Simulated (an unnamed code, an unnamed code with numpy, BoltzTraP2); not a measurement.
# GeF2 (invented, rutile type): deformation potentials from strained cells, part 2 of 2

Wanted: volume and shear deformation potentials of GeF2 (invented, rutile type), with elastic constants from the same runs. The cell was relaxed beforehand at this level; its volume lies 31.2 % over that of the starting entry.

unnamed code; DFT PBEsol, scalar-relativistic, plane waves, PAW.

So far. Step 5 (Strained cell: uniform, -0.5 %): The pressure is 1.20 GPa.

## 9. Strained cell: along z, -0.5 %

The opposite sign, so that central differences cancel the even orders.

The cell differs from the one that the last finished run ended in (c 3.510 → 3.475 Å).

File input.yaml:

```yaml
crystal:
  lattice:
    - [5.1633829729, 0.0, 0.0]
    - [0.0, 5.1633829729, 0.0]
    - [0.0, 0.0, 3.4752787789]
  atoms:
    - { symbol: Ge, position: [0.0, 0.0, 0.0] }
    - { symbol: Ge, position: [0.5, 0.5, 0.5] }
    - { symbol: F, position: [0.3024637504, 0.3024637504, 0.0] }
    - { symbol: F, position: [0.6975362496, 0.6975362496, 0.0] }
    - { symbol: F, position: [0.8024637504, 0.1975362496, 0.5] }
    - { symbol: F, position: [0.1975362496, 0.8024637504, 0.5] }
kpoints:
  mp_grid: { grid: [4, 4, 6] }
hamiltonian:
  xc: pbesol
scf:
  occupations: { method: gaussian, width: 0.01 }
  n_extra_bands: 9
output:
  forces: true
  stress: true
  eigenvalues: true
  eigenstates:
    kpoints:
      - [0.0, 0.0, 0.0]
      - [-0.246707112, -0.246669687, 0.5]
      - [-0.246707112, 0.246669687, 0.5]
      - [0.0, 0.0, -0.222746114]
  write_potential: true
  volumetric_format: npy
relax:
  adjacent_minimum: "off"
  f_tol: 0.002
  max_steps: 30
```

Launch:

```bash
> dft run input.yaml --threads 4 --pin off --max-ram 9216MiB --backend cpu --events-out ev --progress --plain --runs-dir out
```

Numbers of over 12 decimals in the logs are rounded to 6 here.

Log:

```text
[...]
Crystal: 6 atoms, lattice volume = 92.653 Å³
Basis set: ecut = 420 eV, 1835 PW (Γ), exchange–correlation on 72×72×48 points (8 copies of the dense FFT grid, shifted against one another)
Bands: 37, of which v1, the nominal top of the filled ones, is band 28 counted from 1 (27 counted from 0)
Symmetry: 16 space group operations
[...]
--- Relaxed structure (3 steps of the walk, 3 accepted, 0 SCFs on fresh bases) ---
  F+E_penalty+E_count = -11709.07548519 eV   max|allowed force component| = 2.736e-5 eV/Å
  atoms:
    - { symbol: Ge, position: [0, 0, 0.0] }
    - { symbol: Ge, position: [0.5, 0.5, 0.5] }
    - { symbol: F, position: [0.302031, 0.302031, 0.0] }
    - { symbol: F, position: [0.697969, 0.697969, 0.0] }
    - { symbol: F, position: [0.802031, 0.197969, 0.5] }
    - { symbol: F, position: [0.197969, 0.802031, 0.5] }
[key lines of the parts left out:]
SCF converged after 6 iterations
Free energy (F): -11709.075485 eV
Fermi energy:    5.752600 eV
P = ⅓ Tr σ = 0.4352 GPa (4.352 kbar)
```

Run time: 2 s. Hardware: 4 threads of Intel Xeon 6975P-C (Granite Rapids), shared host; peak memory 0.47 GiB.

From the run's Fermi level; bands 1 to 28 are filled. Levels at the listed points:

```
     k1       k2       k3  band 26 (eV)  band 27 (eV)  band 28 (eV)  band 29 (eV)  band 30 (eV)  band 31 (eV)
      0        0        0        -4.963        -4.659        -1.468         1.383         1.383         4.203
-0.2467  -0.2467      0.5        -5.073        -2.351        -1.996         1.798         3.194         3.981
-0.2467   0.2467      0.5        -5.073        -2.351        -1.996         1.798         3.194         3.981
      0        0  -0.2227        -4.798        -3.995        -1.368         2.349         2.349         3.276
```

## 10. Deformation potentials

Levels of different cells share no zero. Differences between bands need none; single edges are taken against the potential at the nuclei and a deep semicore band.

This step: DFT PBEsol, scalar-relativistic, plane waves, PAW (unnamed code with numpy post-processing).

This step gave:

```
modulus for uniform scaling (Voigt)     : 76.9 GPa
conduction volume potential             : -0.856 eV, from the deepest semicore band
valence volume potential                : -4.154 eV, from the deepest semicore band
longitudinal constants                  : 81, 81, 118.1 GPa, along x, y and z of the run's Cartesian frame, ions relaxed
effective acoustic potentials           : 1.91, 5.17 eV, electrons and holes, as the scattering model takes them: the volume part, with a shear part where a uniaxial potential or b and d were obtained; below cubic symmetry the r.m.s. over the strain directions that were run, each counted once
bulk modulus                            : 74.4 GPa
volume deformation potential of the gap : 3.298 eV, dE_gap/dlnV
pressure coefficient of the gap         : -41.3 meV/GPa
```

Central differences at +-0.005; hydro per unit volume strain; mean over a degenerate set; potential at the nuclei: smooth potential under a Gaussian of 0.2 Å, mean over atoms; neither reference gives absolute potentials. Deformation, by row:

```
strain        band             point  kx (Å⁻¹)  ky (Å⁻¹)  kz (Å⁻¹)  dE/d(strain), from the electrostatic potential at the nuclei (eV)  the same from the deepest semicore band (eV)  lowest branch less the mean (eV)  highest branch less the mean (eV)
 hydro  conduction                 Γ         0         0         0                                                             -3.504                                        -0.856                                 0                                  0
 hydro  conduction  (0.25,0.25,-0.5)      -0.3      -0.3    -0.899                                                             -4.415                                        -1.767                                 -                                  -
 hydro     valence          Γ-Z 0.45         0         0    -0.401                                                             -6.802                                        -4.154                                 -                                  -
    xx  conduction                 Γ         0         0         0                                                               -2.4                                         0.054                            -0.407                              0.407
    xx  conduction  (0.25,0.25,-0.5)      -0.3      -0.3    -0.899                                                              -5.57                                        -3.116                                 -                                  -
    xx     valence          Γ-Z 0.45         0         0    -0.401                                                             -5.386                                        -2.932                                 -                                  -
    zz  conduction                 Γ         0         0         0                                                             -5.695                                        -2.671                                 0                                  0
    zz  conduction  (0.25,0.25,-0.5)      -0.3      -0.3    -0.899                                                             -1.965                                         1.059                                 -                                  -
    zz     valence          Γ-Z 0.45         0         0    -0.401                                                             -9.719                                        -6.695                                 -                                  -
```

One per cent more volume, by uniform scaling, moves the gap of 2.77 eV by +33 meV.

## 11. Summary of results

```yaml
modulus_for_uniform_scaling_voigt: 76.9 GPa
conduction_volume_potential: -0.856 eV, from the deepest semicore band
valence_volume_potential: -4.154 eV, from the deepest semicore band
longitudinal_constants: 81, 81, 118.1 GPa, along x, y and z of the run's Cartesian frame, ions relaxed
effective_acoustic_potentials: 1.91, 5.17 eV, electrons and holes, as the scattering model takes them: the volume part, with a shear part where a uniaxial potential or b and d were obtained; below cubic symmetry the r.m.s. over the strain directions that were run, each counted once
bulk_modulus: 74.4 GPa
volume_deformation_potential_of_the_gap: 3.298 eV, dE_gap/dlnV
pressure_coefficient_of_the_gap: -41.3 meV/GPa
```

What this shows: The gap changes by 3.30 eV per unit of uniform volume strain, and by -41 meV per GPa of hydrostatic pressure. Uniform shrinking of the cell narrows the gap. Differences between bands need no reference. Shifts of a single edge depend on the reference, and neither one used here is absolute. Spin–orbit coupling is left out, which can shift and split bands of the heavier elements. The structure was built on a prototype and is not known to exist; its stability against other structures was not tested. A zone-centre mode is imaginary: this structure is unstable and would distort. Heavy hole masses rest on level differences of a few meV, which the changing plane-wave count disturbs at this cutoff; they can be off by a quarter. Below cubic symmetry pressure strains the axes unequally, so the pressure coefficient is built from the potentials along the axes and differs from −a/B.

[Launcher and loader lines and one remark on files are left out of these logs.]

[Logs are printed without paths, hosts, clocks, repeated set-up lines and the standing remarks that a program may print on its own settings, such as how far it seeks lower states.]

[Hosts, paths, dates, database ids (printed as entryN), source tags and the programs' standing remarks are cut or masked in the printed files.]
